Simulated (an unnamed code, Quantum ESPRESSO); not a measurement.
Entries from a set of simulations; values are calculated unless marked as measured.

```cif
data_nacl
_symmetry_space_group_name_H-M 'Fm-3m'
_symmetry_Int_Tables_number 225
_cell_length_a 5.8710
_cell_length_b 5.8710
_cell_length_c 5.8710
_cell_angle_alpha 90.000
_cell_angle_beta 90.000
_cell_angle_gamma 90.000
_cell_volume 202.37
loop_
_atom_site_label
_atom_site_type_symbol
_atom_site_symmetry_multiplicity
_atom_site_Wyckoff_symbol
_atom_site_fract_x
_atom_site_fract_y
_atom_site_fract_z
_atom_site_occupancy
Na1 Na 4 a 0.00000 0.00000 0.00000 1
Cl1 Cl 4 b 0.00000 0.50000 0.00000 1
_calc_subject 'Complex bands of NaCl, rock salt type, lattice constant set to 5.871 Å'
_calc_method 'plane-wave DFT, PBE, SG15 norm-conserving pseudopotentials (and 2 further levels or steps)'
_calc_program 'Quantum ESPRESSO 7.5 and the unnamed code'
_calc_settings_of_one_run 'cutoff 60 Ry, fixed occupations, nbnd 20, SCF threshold 1.00e-9 Ry, sg15-pbe-1.2 potentials, 6×6×6 k-mesh'
_calc_notes 'A semilocal gap is too small, often by a third to a half and by more in narrow-gap crystals, so real barriers decay faster.'
_calc_gap_on_the_scf_mesh '4.69 eV'
_calc_smallest_kappa_at_mid_gap_among_the_four_k_points_at_the_zone_centre '0.385 Å⁻¹'
_calc_peak_of_the_smallest_kappa_in_the_stop_band_at_the_zone_centre '0.388 Å⁻¹'
_calc_peak_of_the_smallest_kappa_in_the_stop_band_at_1_over_4_0 '0.655 Å⁻¹'
_calc_energy_of_the_peak_at_the_zone_centre_over_the_highest_filled_level '2.07 eV'
_calc_peak_at_the_zone_centre_by_dft '0.386 Å⁻¹'
```

Wall times in the study that this comes from, which may hold more runs than are used here (PBE, NaCl, 4 atoms), on shared hosts:

| program | run | k-mesh | cutoff | hardware | wall time |
| --- | --- | --- | --- | --- | --- |
| unnamed code | SCF and transmission | 6×6×6 | 420 eV | 2 threads of Intel Xeon Platinum 8259CL at 2.50GHz (Skylake/Cascade Lake) | 14 s |

Each time is that of one step. Some steps read the files of earlier runs, which need not all be listed here.

[Logs are printed without paths, hosts, clocks, repeated set-up lines and the standing remarks that a program may print on its own settings, such as how far it seeks lower states.]

[Hosts, paths, dates, database ids (printed as entryN), source tags and the programs' standing remarks are cut or masked in the printed files.]

[Maps of the electrostatic potential energy from the unnamed code leave out the sawtooth potential of an applied field or a dipole correction, so their vacuum need not be flat; planar profiles and work functions include it.]
